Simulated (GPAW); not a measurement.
### C/Al(110): work function by functional and basis

The cell holds 6 atoms: 5 Al and 1 C. Its edges and angles: a = 4.050 Å, b = 2.864 Å, c = 20.228 Å, α = 90.0°, β = 90.0°, γ = 90.0°. Vacuum lies along c.

```xyz
6
Lattice="4.0500 0.0000 0.0000 0.0000 2.8638 0.0000 0.0000 0.0000 20.2276" Properties=species:S:1:pos:R:3
Al    0.0000    0.0000    7.0000
Al    2.0250    1.4319    8.4319
Al    0.0000    0.0000    9.7884
Al    2.0250    1.4319   11.2406
Al    0.0000    0.0000   12.7103
C     2.0250    0.0000   12.6873
```

| Quantity | Value |
| --- | --- |
| method | GPAW, PAW setups; slab in vacuum (and 2 further levels or steps) |
| program | GPAW 26.7.0 |
| settings of one run | mode pw, cutoff 500 eV, PBE, k mesh (8, 11), fermi-dirac smearing, smearing width 0.1 eV, nbands 200, dipole on, probe 4.8 Å |
| cost | 10 runs, 40 min in all on 1 thread of Arm Neoverse V2, shared host (the runs of this entry) |
| notes | The in-plane lattice was kept as typed, which isn’t the functional’s own and leaves some strain; spin-orbit coupling and temperature are left out. |
| work function, upper and lower face | 4.120 and 4.064 eV |
| dipole along the normal | -0.00362 e Å |

With plane waves and PBE the work function is 4.12 eV on the upper face and 4.06 eV on the lower. The two faces differ by 0.056 eV, the step that the slab's dipole makes (e p/(ε0 A) gives 0.056 eV), so the dipole layer is needed.

[Logs are printed without paths, hosts, clocks, repeated set-up lines and the standing remarks that a program may print on its own settings, such as how far it seeks lower states.]

[Hosts, paths, dates, database ids (printed as entryN), source tags and the programs' standing remarks are cut or masked in the printed files.]
